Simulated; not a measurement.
# Simulated STM of Pt(110)-(1x3)-Br, hollow site, part 3 of 3

Aim: Tersoff-Hamann images and vacuum spectra of Pt(110)-(1x3)-Br, hollow site.

Plane-wave DFT, PBE, built-in PAW (the session's first sound run).

So far, work function, upper face (eV): step 2 (relaxing the slab) 5.51.

## (3) Band densities for the images (continued)

Level of this step: plane-wave DFT, PBE, built-in PAW; Tersoff-Hamann images.

Band density in the ca plane at fractional y = 0.500, with atoms of Pt and Br within 0.2 Å of it.

Ten steps, logarithmic in the rise over the least value, from '0' (0.00 Å⁻³) to '9' (0.65 Å⁻³), each cell a mean:
```
22332211112221111122332100000000000000000000
22222245532112455322221100000000000000000000
11123579864125789753211000000000000000000000
00124899986237999974110000000000000000000000
01124799985236899863110000000000000000000000
12222468753124677532211100000000000000000000
22332223321112333222222100000000000000000000
23333211112221101233222110000000000000000000
23333211112221111222222110000000000000000000
22222245532113454322221100000000000000000000
11123589864125788742111000000000000000000000
00124899986237999974110000000000000000000000
01124789985237899963110000000000000000000000
12222468753124688642211100000000000000000000
22222223322212333222222100000000000000000000
22333210112221101223332100000000000000000000
22332211112221111223321011110000000000000000
22222245532123554322211234432100000000000000
11124689874136898642113566654210000000000000
01135899996258999963114661665310000000000000
01135899985248999863114665664310000000000000
12223468753125787532112455553200000000000000
22222123321112332223220123321000000000000000
22333210112221101233321101100000000000000000
```
Columns run along c (16.0 Å, from fractional 0.31 to 0.99 of the cell), rows up along a (11.8 Å). Atoms in or near the plane, at fractional coordinates: Pt at (0.42, 0.17), Pt at (0.42, 0.50), Pt at (0.42, 0.83), Pt at (0.54, 0.17), Pt at (0.55, 0.50), Pt at (0.55, 0.84), Br at (0.69, 0.17).

By hand: a state at energy E under a flat barrier decays with κ = 0.512 √(barrier in eV) Å⁻¹. For the window at +0.1 V the mean barrier is 5.59 − (+0.05) = 5.54 eV, so κ = 1.21 Å⁻¹ for states at the zone centre; the fit gives 1.30 Å⁻¹. It is larger, as for states with momentum along the surface, which decay faster.

Over the biases and setpoints the corrugation runs from 1.0 to 2.0 Å.

## (4) Varying the input

A run with a changed input: it repeats the earlier run that gave the images with kpoints.mp_grid.grid from [6, 22, 1] to [2, 6, 1]; its output block differs too.

The input, input.yaml:

```yaml
crystal:
  lattice:
    - [11.76, 0.0, 0.0]
    - [0.0, 2.7718585823, 0.0]
    - [0.0, 0.0, 23.5700426489]
  atoms:
    - { symbol: Pt, position: [1.7e-09, 0.0, 0.3606272643] }
    - { symbol: Pt, position: [0.3333333317, 0.0, 0.3606272643] }
    - { symbol: Pt, position: [0.6666666667, 0.0, 0.3606272643] }
    - { symbol: Pt, position: [0.1666666667, 0.5, 0.4194277218] }
    - { symbol: Pt, position: [0.5000000017, 0.5, 0.4194277218] }
    - { symbol: Pt, position: [0.8333333317, 0.5, 0.4194277218] }
    - { symbol: Pt, position: [-0.0016718293, 0.0, 0.4801367145] }
    - { symbol: Pt, position: [0.3350051627, 0.0, 0.4801367145] }
    - { symbol: Pt, position: [0.6666666667, 0.0, 0.4803140225] }
    - { symbol: Pt, position: [0.1666666667, 0.5, 0.5405509965] }
    - { symbol: Pt, position: [0.4976384938, 0.5, 0.5463151357] }
    - { symbol: Pt, position: [0.8356948396, 0.5, 0.5463151357] }
    - { symbol: Pt, position: [0.0051125202, 0.0, 0.598458834] }
    - { symbol: Pt, position: [0.3282208132, 0.0, 0.598458834] }
    - { symbol: Pt, position: [0.6666666667, 0.0, 0.5964082405] }
    - { symbol: Br, position: [0.1666666667, 0.5, 0.693649981] }
kpoints:
  mp_grid: { grid: [2, 6, 1] }
hamiltonian:
  xc: pbe
scf:
  occupations: { method: fermi_dirac, width: 0.05 }
  convergence: { dr2_threshold: 1.0e-09 }
  n_extra_bands: 31
efield:
  axis: 3
  dipole_correction: true
  ramp_position: 0.97
  ramp_width: 0.06
output:
  band_densities: [{ e_range: [-0.5, 0] }, { e_range: [0, 0.5] }]
  write_potential: true
  write_density: true
  volumetric_format: npy
```

Started as:

```
$ dft run input.yaml --threads 8 --pin off --max-ram 12288MiB --backend cpu --events-out ev --progress --plain --runs-dir out
```

Numbers of over 12 decimals in the logs are rounded to 6 here.

Output:

```text
[...]
Crystal: 16 atoms, lattice volume = 768.314 Å³
Basis set: ecut = 420 eV, 15049 PW (Γ)
Bands: 170, of which v1, the nominal top of the filled ones, is band 139 counted from 1 (138 counted from 0)
Symmetry: 4 space group operations
[...]
k-points: 8 of 12
[...]
SCF iter   1: F=—  HF=-190621.419163 eV  |F-HF|=—  |Δ(HF+E_count)|=         —  Δρ=1.02e-2  dr2=4.91e0  ethr=1.77e-3  p=-0.081 e·Å  D=-1.91e-2 V/Å  ΔV_dip=0.45 eV  dr2_dipole=3.92e-1  V_vac-E_F(+/−)=5.43/4.97 eV  ⟨swp⟩=7.5  Hψ=5841  notcnv=0  defer=55
[...]
SCF iter  15: F=-190621.218686 eV  HF=-190621.218686 eV  |F-HF|=2.33e-10  |Δ(HF+E_count)|=   1.57e-9  Δρ=1.56e-7  dr2=4.40e-10  ethr=1.00e-12  p=-0.093 e·Å  D=-2.18e-2 V/Å  ΔV_dip=0.51 eV  dr2_dipole=2.97e-12  V_vac-E_F(+/−)=5.78/5.26 eV  ⟨swp⟩=16.6  Hψ=5259  notcnv=0
SCF 1 converged in 15 iterations: F = -190621.218686 eV  dr2 = 4.40e-10
[...]
SCF converged after 15 iterations
Free energy (F): -190621.218686 eV
[...]
Internal energy: -190620.985260 eV  (E = F + TS)
E sigma→0 (E₀):  -190621.101973 eV
Entropy (-TS):   -0.233426 eV (-14.589 meV/atom)
Fermi energy:    3.307723 eV
Dipole field:    D = -0.021834 V/Å  (p = -0.092706 e·Å, saw-weighted, corrected)
Work function:   Φ+ = 5.7759 eV   Φ− = 5.2613 eV
[...]
--- Band table (eV; the first three rows and the last of 8) ---
  k-point 0: bands = [... 135 lower, 3.1786, 3.2637, 3.2641, 3.2744, 3.2814, 3.3389, 3.4022, 3.4170, ... 27 higher]
  k-point 1: bands = [... 135 lower, 2.8676, 2.9271, 3.0236, 3.1408, 3.1555, 3.1950, 3.2492, 3.4488, ... 27 higher]
  k-point 2: bands = [... 135 lower, 3.0278, 3.0656, 3.0939, 3.1155, 3.2205, 3.2334, 3.5484, 3.6314, ... 27 higher]
  k-point 7: bands = [... 135 lower, 3.5212, 3.5338, 3.5649, 3.6142, 4.7389, 4.9669, 5.3853, 5.4327, ... 27 higher]
--- Band densities, each state counted as filled ---
  window                                       electrons  max residual (eV)  cut levels
  e_range: [-0.5, 0]                           16.000000             3.0e-6           0
  e_range: [0, 0.5]                            10.333333             1.5e-5           0
```

It took 46 s on 8 threads of Arm Neoverse N1, shared host; peak memory 3.8 GiB.

| quantity | this run | earlier run | difference |
| --- | --- | --- | --- |
| work function, upper face (eV) | 5.776 | 5.595 | 0.18 |
| work function, lower face (eV) | 5.261 | 5.262 | -7.9e-4 |
| dipole along the normal (e·Å) | -0.09271 | -0.05994 | -0.033 |
| decay constant at -0.5 V (Å⁻¹) | 1.405 | 1.382 | 0.023 |
| decay constant at +0.5 V (Å⁻¹) | 1.328 | 1.249 | 0.080 |
| corrugation at +0.5 V, setpoint from 3 Å (Å) | 1.771 | 1.870 | -0.099 |

What moves beyond 0.01 in its unit (for the dipole 0.5 % and 5e-5 e·Å, for corrugations under 0.1 Å a tenth of their size): dipole along the normal (-0.0328 e·Å), work function, upper face (+0.181 eV), corrugation at +0.5 V, setpoint from 3 Å (-0.0989 Å), decay constant at +0.5 V (+0.0797 Å⁻¹) and decay constant at -0.5 V (+0.0233 Å⁻¹).

The change shows in the results, which are not taken further.

## (5) The same run with other settings: basis.ecutrho_ratio = 4 and basis.ecutwfc = "36.7 Ry"

Another changed input: it repeats the earlier run that gave the images with basis.ecutrho_ratio to 4 and basis.ecutwfc to 36.7 Ry; its output block differs too.

input.yaml, as its differences from that of step 4:

```diff
@@ -23,3 +23,3 @@
 kpoints:
-  mp_grid: { grid: [2, 6, 1] }
+  mp_grid: { grid: [6, 22, 1] }
 hamiltonian:
@@ -40 +40,4 @@
   volumetric_format: npy
+basis:
+  ecutrho_ratio: 4
+  ecutwfc: "36.7 Ry"
```

Output:

```text
[...]
Crystal: 16 atoms, lattice volume = 768.314 Å³
Basis set: ecut = 499.328938 eV, 19313 PW (Γ)
Bands: 170, of which v1, the nominal top of the filled ones, is band 139 counted from 1 (138 counted from 0)
Symmetry: 4 space group operations
[...]
k-points: 48 of 132
[...]
SCF iter   1: F=—  HF=-190621.187115 eV  |F-HF|=—  |Δ(HF+E_count)|=         —  Δρ=9.49e-3  dr2=5.30e0  ethr=1.77e-3  p=-0.081 e·Å  D=-1.91e-2 V/Å  ΔV_dip=0.45 eV  dr2_dipole=1.02e0  V_vac-E_F(+/−)=5.42/4.96 eV  ⟨swp⟩=7.6  Hψ=34845  notcnv=0  defer=425
[...]
SCF iter  15: F=-190621.067653 eV  HF=-190621.067653 eV  |F-HF|=2.04e-10  |Δ(HF+E_count)|=   1.08e-9  Δρ=1.14e-7  dr2=2.55e-10  ethr=1.00e-12  p=-0.060 e·Å  D=-1.41e-2 V/Å  ΔV_dip=0.33 eV  dr2_dipole=5.37e-14  V_vac-E_F(+/−)=5.59/5.26 eV  ⟨swp⟩=16.4  Hψ=29490  notcnv=0
SCF 1 converged in 15 iterations: F = -190621.067653 eV  dr2 = 2.55e-10
[...]
SCF converged after 15 iterations
Free energy (F): -190621.067653 eV
[...]
Internal energy: -190620.808559 eV  (E = F + TS)
E sigma→0 (E₀):  -190620.938106 eV
Entropy (-TS):   -0.259094 eV (-16.193 meV/atom)
Fermi energy:    3.370430 eV
Dipole field:    D = -0.014117 V/Å  (p = -0.059940 e·Å, saw-weighted, corrected)
Work function:   Φ+ = 5.5948 eV   Φ− = 5.2621 eV
[...]
--- Band table (eV; the first three rows and the last of 48) ---
  k-point 0: bands = [... 135 lower, 3.2418, 3.3177, 3.3249, 3.3334, 3.3397, 3.4001, 3.4745, 3.4780, ... 27 higher]
  k-point 1: bands = [... 135 lower, 3.1326, 3.1558, 3.2164, 3.3262, 3.4173, 3.4224, 3.4831, 3.5335, ... 27 higher]
  k-point 2: bands = [... 135 lower, 3.1047, 3.1219, 3.1632, 3.2843, 3.2886, 3.3083, 3.3448, 3.4392, ... 27 higher]
  k-point 47: bands = [... 135 lower, 3.5710, 3.5961, 3.6339, 3.6703, 4.7816, 5.0205, 5.4485, 5.4863, ... 27 higher]
--- Band densities, each state counted as filled ---
  window                                       electrons  max residual (eV)  cut levels
  e_range: [-0.5, 0]                           15.787879             4.4e-6           0
  e_range: [0, 0.5]                            10.333333             2.2e-4           0
```

Wall time 6.9 min (8 threads); peak memory 11 GiB.

Numbers from this step:

| Item | Value |
| --- | --- |
| energy at zero smearing | -190620.9381 eV |

Tip height over the top atom over a1 and a2. Constant current at the density 1.039e-05 e/Å^3, sample bias -0.5 V.

Ten even steps from '_' (1.71 Å) to '@' (3.57 Å):
```
++##%%%%@@@@@@%%%%##++==::__________..........__________::==
++##%%%%@@@@@@%%%%##++==::__________..........__________::==
++##%%%%@@@@@@%%%%##++==::__________..........__________::==
**##%%%%@@@@@@%%%%##**==::__________..........__________::==
**##%%@@@@@@@@@@%%##**==::__________..........__________::==
**##%%@@@@@@@@@@%%##**==::__________..........__________::==
**##%%@@@@@@@@@@%%##**==::__________..........__________::==
**##%%@@@@@@@@@@%%##**==::__________..........__________::==
**##%%@@@@@@@@@@%%##**==::__________..........__________::==
**##%%@@@@@@@@@@%%##**==::__________..........__________::==
**##%%@@@@@@@@@@%%##**++::__________..........__________::++
**##%%@@@@@@@@@@%%##**++::__________..........__________::++
**##%%@@@@@@@@@@%%##**++::__________..........__________::++
**##%%@@@@@@@@@@%%##**==::__________..........__________::==
**##%%@@@@@@@@@@%%##**==::__________..........__________::==
**##%%@@@@@@@@@@%%##**==::__________..........__________::==
**##%%@@@@@@@@@@%%##**==::__________..........__________::==
**##%%@@@@@@@@@@%%##**==::__________..........__________::==
**##%%@@@@@@@@@@%%##**==::__________..........__________::==
**##%%%%@@@@@@%%%%##**==::__________..........__________::==
++##%%%%@@@@@@%%%%##++==::__________..........__________::==
++##%%%%@@@@@@%%%%##++==::__________..........__________::==
++##%%%%@@@@@@%%%%##++==::__________..........__________::==
++##%%%%@@@@@@%%%%##++==::__________..........__________::==
```
Columns: a1 from 0 to 0.967; rows upwards: a2 from 0 to 0.958.

Tip height over the top atom over a1 and a2. Constant current at the density 1.100e-05 e/Å^3, sample bias +0.5 V.

Ten even steps from '_' (1.69 Å) to '@' (3.56 Å):
```
**##%%@@@@@@@@@@%%##**++--..__________......__________..--++
**##%%@@@@@@@@@@%%##**++--..__________......__________..--++
**##%%@@@@@@@@@@%%##**++--..__________......__________..--++
**##%%@@@@@@@@@@%%##**++--..__________......__________..--++
**##%%@@@@@@@@@@%%##**++--..__________......__________..--++
**##%%@@@@@@@@@@%%##**++--..__________......__________..--++
**%%%%@@@@@@@@@@%%%%**++--..__________......__________..--++
**%%%%@@@@@@@@@@%%%%**++--..__________......__________..--++
**%%%%@@@@@@@@@@%%%%**++--..____________..____________..--++
**%%%%@@@@@@@@@@%%%%**++--..____________..____________..--++
**%%%%@@@@@@@@@@%%%%**++--..____________..____________..--++
**%%%%@@@@@@@@@@%%%%**++--..____________..____________..--++
**%%%%@@@@@@@@@@%%%%**++--..____________..____________..--++
**%%%%@@@@@@@@@@%%%%**++--..____________..____________..--++
**%%%%@@@@@@@@@@%%%%**++--..____________..____________..--++
**%%%%@@@@@@@@@@%%%%**++--..__________......__________..--++
**%%%%@@@@@@@@@@%%%%**++--..__________......__________..--++
**##%%@@@@@@@@@@%%##**++--..__________......__________..--++
**##%%@@@@@@@@@@%%##**++--..__________......__________..--++
**##%%@@@@@@@@@@%%##**++--..__________......__________..--++
**##%%@@@@@@@@@@%%##**++--..__________......__________..--++
**##%%@@@@@@@@@@%%##**++--..__________......__________..--++
**##%%@@@@@@@@@@%%##**++--..__________......__________..--++
**##%%@@@@@@@@@@%%##**++--..__________......__________..--++
```
Columns: a1 from 0 to 0.967; rows upwards: a2 from 0 to 0.958.

| quantity | this run | earlier run | difference |
| --- | --- | --- | --- |
| work function, upper face (eV) | 5.595 | 5.595 | -9.3e-6 |
| work function, lower face (eV) | 5.262 | 5.262 | 2.3e-7 |
| dipole along the normal (e·Å) | -0.05994 | -0.05994 | 1.4e-6 |
| decay constant at -0.5 V (Å⁻¹) | 1.382 | 1.382 | -6.7e-6 |
| corrugation at -0.5 V, setpoint from 3 Å (Å) | 1.865 | 1.863 | 0.0022 |
| decay constant at +0.5 V (Å⁻¹) | 1.249 | 1.249 | -6.1e-6 |
| corrugation at +0.5 V, setpoint from 3 Å (Å) | 1.872 | 1.870 | 0.0019 |

Nothing in the table moves by 0.01 in its unit (for the dipole 0.5 % and 5e-5 e·Å).

## (6) Results

```json
{
  "work function": "5.59 eV",
  "filled states, sample bias -0.1 V, setpoint the mean density at 3 Å": "corrugation 1.4 Å, highest over Br",
  "filled states, sample bias -0.1 V, setpoint the mean density at 5 Å": "corrugation 1.0 Å, highest over Br",
  "filled states, sample bias -0.5 V, setpoint the mean density at 3 Å": "corrugation 1.9 Å, highest over Br",
  "filled states, sample bias -0.5 V, setpoint the mean density at 5 Å": "corrugation 1.4 Å, highest over Br",
  "filled states, sample bias -1 V, setpoint the mean density at 3 Å": "corrugation 2.0 Å, highest over Br",
  "filled states, sample bias -1 V, setpoint the mean density at 5 Å": "corrugation 1.5 Å, highest over Br",
  "empty states, sample bias +0.1 V, setpoint the mean density at 3 Å": "corrugation 1.7 Å, highest over Br",
  "empty states, sample bias +0.1 V, setpoint the mean density at 5 Å": "corrugation 1.4 Å, highest over Br",
  "empty states, sample bias +0.5 V, setpoint the mean density at 3 Å": "corrugation 1.9 Å, highest over Br",
  "empty states, sample bias +0.5 V, setpoint the mean density at 5 Å": "corrugation 1.6 Å, highest over Br",
  "empty states, sample bias +1 V, setpoint the mean density at 3 Å": "corrugation 2.0 Å, highest over Br",
  "empty states, sample bias +1 V, setpoint the mean density at 5 Å": "corrugation 1.7 Å, highest over Br"
}
```

In words: The bright spots lie over Br in the filled states and over Br in the empty states, with corrugations from 1.0 to 2.0 Å. Between 3 and 5 Å the density falls as exp(−2κz) with κ from 1.23 to 1.43 Å⁻¹, so the current drops by a factor of 12 to 17 per ångström. Windows of 0.1 eV or less hold few states of the mesh, so their images are sensitive to sampling. The Tersoff-Hamann model takes an s-wave tip and leaves out forces between tip and sample. The in-plane cell was held at the value typed in, not relaxed. Spin-orbit coupling is left out, which matters for the bands of elements this heavy.

[Logs are printed without paths, hosts, clocks, repeated set-up lines and the standing remarks that a program may print on its own settings, such as how far it seeks lower states.]

[Hosts, paths, dates, database ids (printed as entryN), source tags and the programs' standing remarks are cut or masked in the printed files.]
